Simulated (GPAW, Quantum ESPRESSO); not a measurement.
## Near-edge structure at the C K edge of Mn3GeC (Pm-3m)

Do two independent programs agree on the C K edge of Mn3GeC (Pm-3m)? The same cell and functional are run with XSpectra and with GPAW.

Method: core-hole supercells, plane-wave PAW LDA (first program; GPAW 26.7.0 follows as the second), in Quantum ESPRESSO 7.5.

**1. Set-up**

It takes space group Pm-3m (No. 221, cubic). Conventional cell: a = 3.793 Å, b = 3.793 Å, c = 3.793 Å, α = 90.00°, β = 90.00°, γ = 90.00°. Nearest to Ge lie 12 Mn at 2.68 Å. Nearest to Mn lie 2 C at 1.90 Å and 8 Mn at 2.68 Å and 4 Ge at 2.68 Å. C has 6 Mn at 1.90 Å nearest. Farther neighbours are not listed.

Coordinates:

```cif
data_structure
_symmetry_space_group_name_H-M 'Pm-3m'
_symmetry_Int_Tables_number 221
_cell_length_a 3.7934
_cell_length_b 3.7934
_cell_length_c 3.7934
_cell_angle_alpha 90.000
_cell_angle_beta 90.000
_cell_angle_gamma 90.000
_cell_volume 54.58
loop_
_atom_site_label
_atom_site_type_symbol
_atom_site_symmetry_multiplicity
_atom_site_Wyckoff_symbol
_atom_site_fract_x
_atom_site_fract_y
_atom_site_fract_z
_atom_site_occupancy
Ge1 Ge 1 a 0.00000 0.00000 0.00000 1
Mn1 Mn 3 c 0.50000 0.50000 0.00000 1
C1 C 1 b 0.50000 0.50000 0.50000 1
```

**2. Ground state of the crystal (Quantum ESPRESSO)**

The ground state comes first: it tells whether the system has a gap, which decides how the excited electron is treated.

The PAW data sets are made with ld1.x, with reconstruction data.

scf.in reads:

```
&control
   calculation='scf', prefix='x', pseudo_dir='../pp', outdir='tmp', tprnfor=.true.
/
&system
   ibrav=0, nat=5, ntyp=3, nbnd=39
   ecutwfc=57, ecutrho=560
   occupations='smearing', smearing='mv', degauss=0.015
   nspin=2
   starting_magnetization(2)=0.40
/
&electrons
   conv_thr=5.0e-08, electron_maxstep=120
   mixing_beta=0.3, mixing_mode='local-TF'
/
ATOMIC_SPECIES
Ge 1.0 Ge.lda-n-kjpaw.UPF
Mn 1.0 Mn.lda-spn-kjpaw.UPF
C3 1.0 C.lda-n-kjpaw.UPF
CELL_PARAMETERS angstrom
  3.79336200 0.00000000 0.00000000
  0.00000000 3.79336200 0.00000000
  0.00000000 0.00000000 3.79336200
ATOMIC_POSITIONS crystal
Ge   0.00000000 0.00000000 0.00000000
Mn   0.50000000 0.50000000 0.00000000
Mn   0.00000000 0.50000000 0.50000000
Mn   0.50000000 0.00000000 0.50000000
C3   0.50000000 0.50000000 0.50000000
K_POINTS automatic
7 7 7 0 0 0
```

Command:

```bash
$ OMP_NUM_THREADS=1 mpirun --oversubscribe --bind-to none -np 4 pw.x -nk 4 -in scf.in > scf.out
```

What it wrote:

```text
     [... banner and references ...]
using ibrav=0 with symmetry is DISCOURAGED, use correct ibrav instead

     G-vector sticks info
     --------------------

     Using Slab Decomposition

     bravais-lattice index     =            0
     lattice parameter (alat)  =       7.1684  a.u.
     unit-cell volume          =     368.3575 (a.u.)^3
     number of atoms/cell      =            5
     number of atomic types    =            3
     number of electrons       =        53.00
     number of Kohn-Sham states=           39
     kinetic-energy cutoff     =      57.0000  Ry
     charge density cutoff     =     560.0000  Ry
     scf convergence threshold =      5.0E-08
     mixing beta               =       0.3000
     number of iterations used =            8  local-TF  mixing
     Exchange-correlation= SLA  PZ   NOGX NOGC
                           (   1   1   0   0   0   0   0)

     celldm(1)=   7.168415  celldm(2)=   0.000000  celldm(3)=   0.000000
     celldm(4)=   0.000000  celldm(5)=   0.000000  celldm(6)=   0.000000

     crystal axes: (cart. coord. in units of alat)
               a(1) = (   1.000000   0.000000   0.000000 )
               a(2) = (   0.000000   1.000000   0.000000 )
               a(3) = (   0.000000   0.000000   1.000000 )

     reciprocal axes: (cart. coord. in units 2 pi/alat)
               b(1) = (  1.000000  0.000000  0.000000 )
               b(2) = (  0.000000  1.000000  0.000000 )
               b(3) = (  0.000000  0.000000  1.000000 )

     PseudoPot. #1 for Ge:     Pseudo is Projector augmented-wave + core cor, Zval =  4.0

     PseudoPot. #2 for Mn:     Pseudo is Projector augmented-wave + core cor, Zval = 15.0

     ../pp/C.lda-n-kjpaw.UPF
     Pseudo is Projector augmented-wave + core cor, Zval =  4.0
     Shape of augmentation charge: PSQ
     Using radial grid of 1073 points,  4 beta functions with:
                l(1) =   0
                l(2) =   0
                l(3) =   1
                l(4) =   1
     Q(r) pseudized with 0 coefficients

     atomic species   valence    mass     pseudopotential
     Ge                4.00     1.00000     Ge( 1.00)
     Mn               15.00     1.00000     Mn( 1.00)
     C3                4.00     1.00000     C ( 1.00)

     Starting magnetic structure
     atomic species   magnetization
     Ge              0.000
     Mn              0.400
     C3              0.000

     48 Sym. Ops., with inversion, found

   Cartesian axes

     site n.     atom                  positions (alat units)
         1        Ge     tau(   1) = (   0.0000000   0.0000000   0.0000000  )
         2        Mn     tau(   2) = (   0.5000000   0.5000000   0.0000000  )
         3        Mn     tau(   3) = (   0.0000000   0.5000000   0.5000000  )
         4        Mn     tau(   4) = (   0.5000000   0.0000000   0.5000000  )
         5        C3     tau(   5) = (   0.5000000   0.5000000   0.5000000  )

     number of k points=    20  Marzari-Vanderbilt smearing, width (Ry)=  0.0150
                       cart. coord. in units 2pi/alat
        k(    1) = (   0.0000000   0.0000000   0.0000000), wk =   0.0029155
        k(    2) = (   0.0000000   0.0000000   0.1428571), wk =   0.0174927
        k(    3) = (   0.0000000   0.0000000   0.2857143), wk =   0.0174927
        k(    4) = (   0.0000000   0.0000000   0.4285714), wk =   0.0174927
        k(    5) = (   0.0000000   0.1428571   0.1428571), wk =   0.0349854
[...]
k(   18) = (   0.2857143   0.2857143   0.4285714), wk =   0.0699708
        k(   19) = (   0.2857143   0.4285714   0.4285714), wk =   0.0699708
        k(   20) = (   0.4285714   0.4285714   0.4285714), wk =   0.0233236

     Dense  grid:    82201 G-vectors     FFT dimensions: (  54,  54,  54)

     Smooth grid:    21367 G-vectors     FFT dimensions: (  36,  36,  36)

     Generating pointlists ...
[...]
Davidson diagonalization with overlap
     ethr =  1.59E-08,  avg # of iterations =  4.5

     total energy              =   -1022.66911554 Ry
     estimated scf accuracy    <       0.00000159 Ry

     total magnetization       =     2.80 Bohr mag/cell
     absolute magnetization    =     3.15 Bohr mag/cell

     iteration # 13     ecut=    57.00 Ry     beta= 0.30
     Davidson diagonalization with overlap
     ethr =  3.01E-09,  avg # of iterations =  2.7

     total energy              =   -1022.66911642 Ry
     estimated scf accuracy    <       0.00000035 Ry

     total magnetization       =     2.80 Bohr mag/cell
     absolute magnetization    =     3.14 Bohr mag/cell

     iteration # 14     ecut=    57.00 Ry     beta= 0.30
     Davidson diagonalization with overlap
     ethr =  6.54E-10,  avg # of iterations =  4.1

     Magnetic moment per site  (integrated on atomic sphere of radius R)
     atom   1 (R=0.292)  charge=  2.3881  magn= -0.0658
     atom   2 (R=0.206)  charge= 11.8859  magn=  0.8448
     atom   3 (R=0.206)  charge= 11.8859  magn=  0.8448
     atom   4 (R=0.206)  charge= 11.8859  magn=  0.8448
     atom   5 (R=0.206)  charge=  3.0093  magn= -0.0742

     End of self-consistent calculation

 ------ SPIN UP ------------

          k = 0.0000 0.0000 0.0000 (  2721 PWs)   bands (ev):

   -63.0473 -62.9817 -62.9817 -32.3134 -32.3134 -32.3134 -32.1148 -32.1148
   -32.1148 -32.0466 -32.0466 -32.0466   2.1566   5.7158  12.5325  12.5325
    12.5325  12.5579  12.5579  12.5579  12.7123  12.7123  15.0326  15.0326
    15.0326  15.5197  15.5197  16.6316  16.7234  16.7234  16.7234  17.4626
    17.4626  17.4626  18.2708  22.6612  22.6612  25.4732  28.3191

          k = 0.0000 0.0000 0.1429 (  2669 PWs)   bands (ev):

   -63.0444 -62.9845 -62.9815 -32.3063 -32.3063 -32.3012 -32.1169 -32.1169
[...]
17.8210  17.8210  19.0956  22.6598  23.2659  25.8397  27.1767

          k = 0.0000 0.0000 0.2857 (  2693 PWs)   bands (ev):

[...]
18.5607  18.5607  19.8154  22.6579  24.7854  25.5842  26.0567

          k = 0.0000 0.0000 0.4286 (  2686 PWs)   bands (ev):

[...]
19.1777  19.1777  20.1089  22.6594  24.5303  25.2142  25.8080

          k = 0.0000 0.1429 0.1429 (  2682 PWs)   bands (ev):

[...]
18.1265  18.6533  19.5276  22.9871  23.5524  25.5567  26.1675

[...]
------ SPIN DOWN ----------

[...]
k = 0.2857 0.2857 0.4286 (  2674 PWs)   bands (ev):

[...]
19.4905  20.2203  21.2228  24.0235  24.8512  25.1235  26.6799

          k = 0.2857 0.4286 0.4286 (  2666 PWs)   bands (ev):

[...]
19.4160  20.1488  20.3900  24.6737  25.5562  25.8378  26.8971

          k = 0.4286 0.4286 0.4286 (  2665 PWs)   bands (ev):

[...]
-31.1513 -30.9387 -30.9387 -30.9371   5.3617   7.0294   9.1384   9.1384
     9.2025  12.4694  12.5852  12.5852  14.8689  14.8689  14.9672  15.0145
    15.0145  15.1320  16.6700  16.6700  17.3608  17.3608  17.3648  17.7143
    19.7000  19.7000  19.8096  26.0458  26.5776  26.5776  29.0518

     the Fermi energy is    15.9246 ev

!    total energy              =   -1022.66911655 Ry
     total all-electron energy =    -11206.954978 Ry
     estimated scf accuracy    <       0.00000003 Ry
     smearing contrib. (-TS)   =       0.00137486 Ry
     internal energy E=F+TS    =   -1022.67049141 Ry

     The total energy is F=E-TS. E is the sum of the following terms:
     one-electron contribution =    -329.56939674 Ry
     hartree contribution      =     195.48502537 Ry
     xc contribution           =     -85.00535724 Ry
     ewald contribution        =    -427.19047401 Ry
     one-center paw contrib.   =    -376.39028880 Ry

     total magnetization       =     2.80 Bohr mag/cell
     absolute magnetization    =     3.14 Bohr mag/cell

     convergence has been achieved in  14 iterations

     Forces acting on atoms (cartesian axes, Ry/au):

     atom    1 type  1   force =     0.00000000    0.00000000    0.00000000
     atom    2 type  2   force =     0.00000000    0.00000000    0.00000000
     atom    3 type  2   force =     0.00000000    0.00000000    0.00000000
     atom    4 type  2   force =     0.00000000    0.00000000    0.00000000
     atom    5 type  3   force =     0.00000000    0.00000000    0.00000000

     Total force =     0.000000     Total SCF correction =     0.000000

     XML data file, charge density, pseudopotentials, collected wavefunctions

=------------------------------------------------------------------------------=
   JOB DONE.
=------------------------------------------------------------------------------=
```

It took 24 s on 4 MPI ranks of Arm Neoverse V2, shared host; peak memory 0.19 GiB.

Absorbing atoms carry a label of their own (element plus a letter or digit), as the spectrum program needs them as separate species.

The mesh shows no gap, so the system is treated as a metal and the core electron is put at the Fermi level (neutral cell).

Site moments (μB): -0.07, 0.84, 0.84, 0.84, -0.07.

**3. Spectrum without a core hole, C atom 5 (Quantum ESPRESSO)**

This cheap baseline ignores the attraction of the hole: it shows the absorber's empty states as they are in the ground state.

The absorber has 6 Mn at 1.90 Å (octahedral, site symmetry m-3m).

xspectra.in reads:

```
&input_xspectra
   calculation='xanes_dipole', edge='K'
   prefix='x', outdir='tmp', xiabs=3, xe0=15.9246
   xonly_plot=.false., x_save_file='xanes.sav'
   xniter=3000, xcheck_conv=20, xerror=0.005
   xcoordcrys=.false., xepsilon(1)=1, xepsilon(2)=0, xepsilon(3)=0
/
&plot
   xnepoint=413, xemin=-10, xemax=45, terminator=.true., cut_occ_states=.true.
   xgamma=0.4
/
&pseudos
   filecore='../C.wfc'
/
&cut_occ
   cut_desmooth=0.1, cut_stepl=0.05, cut_stepu=0.05, cut_ierror=1e-5
/
8 8 8 0 0 0
```

Command:

```bash
$ OMP_NUM_THREADS=1 mpirun --oversubscribe --bind-to none -np 4 xspectra.x -nk 4 -in xspectra.in > xspectra.out
```

What it wrote:

```text
     [... banner and references ...]
Reading input_file

     calculation: xanes_dipole

     xepsilon  [cartesian coordinates]:   1.000000   0.000000   0.000000

     xonly_plot: FALSE
        => complete calculation: Lanczos + spectrum plot

     filecore (core-wavefunction file): ../C.wfc

     main plot parameters:
        cut_occ_states: TRUE
        gamma_mode:  constant
        -> using xgamma [eV]:  0.40
        xemin [eV]: -10.00
        xemax [eV]:  45.00
        xnepoint:  413
        xe0 [eV]:  15.924600 (energy zero read in input file)

[...]
Results of STEP 1 successfully written in x_save_file
     x_save_file name:
     ->  xanes.sav
     x_save_file version:  2

     ... End STEP 1 ...

     ... Begin STEP 2 ...

     The spectrum is calculated using the following parameters:
        xe0 [eV]:   15.9246
        the occupied states are elimintate from the spectrum
        xemin [eV]: -10.00
        xemax [eV]:  45.00
        xnepoint:  413
        constant broadening parameter [eV]:    0.400
        Core level energy [eV]:  -284.2
         (from electron binding energy of neutral atoms in X-ray data booklet)

     Cross-section successfully written in xanes.dat

     ... End STEP 2 ...

                                END JOB XSpectra
```

Wall time 1.8 min (4 MPI ranks); peak memory 0.15 GiB.

The C K spectrum, C atom 5, no core hole (energy from the energy zero of the input (xe0, at the border of filled and empty states); intensity scaled to a mean of 1 over the first 20 eV; the points at xe0, where the cut of filled states can leave a spike, are interpolated):

```
E (eV)  intensity
  -2.0       0.05
  -1.5       0.07
  -1.0       0.09
  -0.5       0.12
   0.0       0.22
   0.5       0.37
   1.0       0.75
   1.5       1.08
   2.0       1.30
   2.5       1.51
   3.0       1.72
   3.5       1.51
   4.0       1.33
   4.5       1.32
   5.0       1.23
   5.5       0.98
   6.0       0.66
   6.5       0.54
   7.0       0.63
   7.5       0.82
   8.0       1.14
   8.5       1.49
   9.0       1.49
   9.5       1.40
  10.0       1.24
  10.5       1.03
  11.0       0.85
  11.5       0.72
  12.0       0.61
  12.5       0.59
  13.0       0.68
  13.5       0.66
  14.0       0.81
  14.5       1.06
  15.0       1.10
  15.5       1.16
  16.0       1.23
  16.5       1.45
  17.0       1.36
  17.5       1.30
  18.0       0.85
  18.5       0.68
  19.0       0.65
  19.5       0.47
  20.0       0.33
  20.5       0.33
  21.0       0.41
  21.5       0.51
  22.0       0.69
  22.5       0.79
  23.0       0.97
  23.5       1.06
  24.0       0.82
  24.5       0.67
  25.0       0.71
  25.5       0.65
  26.0       0.59
  26.5       0.49
  27.0       0.51
  27.5       0.54
  28.0       0.57
  28.5       0.51
  29.0       0.53
  29.5       0.55
  30.0       0.62
  30.5       0.66
  31.0       0.53
  31.5       0.44
  32.0       0.44
```

Main maxima below 24 eV (height): 2.9 eV (1.73), 8.7 eV (1.54), 15.4 eV (1.18), 16.4 eV (1.45), 17.2 eV (1.42) and 23.4 eV (1.06). A K edge sees empty p states; the first features are C p mixed into the empty d states of the Mn neighbours, and the broad ones above probably into the cations' higher empty bands.

**4. Another broadening**

The final state's lifetime shortens with energy, so measured features broaden above the edge; the saved Lanczos coefficients are redrawn with a width that grows.

xspectra_plot.in reads:

```
&input_xspectra
   calculation='xanes_dipole', edge='K'
   prefix='x', outdir='tmp', xiabs=3, xe0=15.9246
   xonly_plot=.true., x_save_file='xanes.sav'
   xniter=3000, xcheck_conv=20, xerror=0.005
   xcoordcrys=.false., xepsilon(1)=1, xepsilon(2)=0, xepsilon(3)=0
/
&plot
   xnepoint=413, xemin=-10, xemax=45, terminator=.true., cut_occ_states=.true.
   gamma_mode='variable', gamma_energy(1)=4, gamma_energy(2)=25, gamma_value(1)=0.3, gamma_value(2)=2.5
/
&pseudos
   filecore='../C.wfc'
/
&cut_occ
   cut_desmooth=0.1, cut_stepl=0.05, cut_stepu=0.05, cut_ierror=1e-5
/
8 8 8 0 0 0
```

Command:

```bash
$ OMP_NUM_THREADS=1 xspectra.x -in xspectra_plot.in > xspectra_plot.out
```

What it wrote:

```text
     [... banner and references ...]
Reading input_file
     -------------------------------------------------------------------------

     calculation: xanes_dipole

     xonly_plot: TRUE
        => only the spectrum plot

     main plot parameters:
        cut_occ_states: TRUE
        gamma_mode:  variable
        -> first, constant up to point ( 4.00, 0.30) [eV]
        -> then, linear up to point (25.00, 2.50) [eV]
        -> finally, constant up to xemax
        xemin [eV]: -10.00
        xemax [eV]:  45.00
        xnepoint:  413
[...]
xemin [eV]: -10.00
        xemax [eV]:  45.00
        xnepoint:  413
        energy-dependent broadening parameter:
         -> first, constant up to point ( 4.00, 0.30) [eV]
         -> then, linear up to point (25.00, 2.50) [eV]
         -> finally, constant up to xemax
        Core level energy [eV]:  -284.2
         (from electron binding energy of neutral atoms in X-ray data booklet)

     Cross-section successfully written in xanes.dat

     -------------------------------------------------------------------------
                                END JOB XSpectra
     -------------------------------------------------------------------------
[key lines of the parts left out:]
Fermi level [eV]:  16.2881
```

It took 9.5 s on 1 MPI rank; peak memory 0.11 GiB.

With a Lorentzian half width 0.3 eV up to 4 eV, rising linearly to 2.5 eV at 25 eV, the maxima are 2.9 eV (1.89), 4.4 eV (1.38), 8.8 eV (1.33), 16.3 eV (1.06) and 23.2 eV (0.71).

**5. Supercell without a hole, the energy reference (Quantum ESPRESSO)**

The photon energy needs a difference of total energies, so the cell and mesh of the coming hole run are first run without a hole.

scf.in reads:

```
&control
   calculation='scf', prefix='x', pseudo_dir='../pp', outdir='tmp', tprnfor=.true.
/
&system
   ibrav=0, nat=10, ntyp=3, nbnd=77
   ecutwfc=57, ecutrho=560
   occupations='smearing', smearing='mv', degauss=0.015
   nspin=2
   starting_magnetization(2)=0.40
/
&electrons
   conv_thr=1.0e-07, electron_maxstep=120
   mixing_beta=0.3, mixing_mode='local-TF'
/
ATOMIC_SPECIES
Ge 1.0 Ge.lda-n-kjpaw.UPF
Mn 1.0 Mn.lda-spn-kjpaw.UPF
C 1.0 C.lda-n-kjpaw.UPF
CELL_PARAMETERS angstrom
  3.79336200 0.00000000 3.79336200
  0.00000000 3.79336200 3.79336200
  0.00000000 -3.79336200 3.79336200
ATOMIC_POSITIONS crystal
Ge   0.00000000 0.00000000 0.00000000
Ge   0.00000000 0.50000000 0.50000000
Mn   0.50000000 0.00000000 0.50000000
Mn   0.50000000 0.50000000 0.00000000
Mn   0.00000000 0.50000000 0.00000000
Mn   0.00000000 0.00000000 0.50000000
Mn   0.50000000 0.00000000 0.00000000
Mn   0.50000000 0.50000000 0.50000000
C    0.50000000 0.25000000 0.75000000
C    0.50000000 0.75000000 0.25000000
K_POINTS automatic
7 7 7 0 0 0
```

Command:

```bash
$ OMP_NUM_THREADS=1 mpirun --oversubscribe --bind-to none -np 4 pw.x -nk 4 -in scf.in > scf.out
```

What it wrote:

```text
     [... banner and references ...]
[banner, memory and clock lines left out]
Found identity + (  0.0000 -0.5000 -0.5000) symmetry
     This is a supercell, fractional translations are disabled
     using ibrav=0 with symmetry is DISCOURAGED, use correct ibrav instead

     G-vector sticks info

     bravais-lattice index     =            0
     lattice parameter (alat)  =      10.1377  a.u.
[...]
atom    2 type  1   force =     0.00000000   -0.00000000   -0.00000000
     atom    3 type  2   force =    -0.00000000   -0.00000000    0.00000000
[...]
atom    9 type  3   force =    -0.00000000   -0.00000000    0.00000000
     atom   10 type  3   force =     0.00000000    0.00000000   -0.00000000

     Total force =     0.000000     Total SCF correction =     0.000000

     XML data file, charge density, pseudopotentials, collected wavefunctions
[key lines of the parts left out:]
!    total energy              =   -2045.33820036 Ry
total magnetization       =     5.64 Bohr mag/cell
the Fermi energy is    15.9333 ev
convergence has been achieved in  14 iterations
```

Elapsed: 2.1 min, on 4 MPI ranks; peak memory 0.39 GiB; 8.5 min of CPU time.

Reference energy: -304956.780 eV with the cores included.

(Continued in part 2 of 4.)

[Banner, clock and machine lines of the logs are left out without a mark of their own.]

[Logs are printed without paths, hosts, clocks, repeated set-up lines and the standing remarks that a program may print on its own settings, such as how far it seeks lower states.]

[Hosts, paths, dates, database ids (printed as entryN), source tags and the programs' standing remarks are cut or masked in the printed files.]

[Lists of maxima count a maximum above −3 eV only where it reaches 4 % of the highest in the window and stands out from its surroundings by 2 % of it (1.5 % where it reaches 55 %); shoulders and weaker maxima are passed over, and of the rest the first, up to two pre-edge ones and the few strongest are named.]
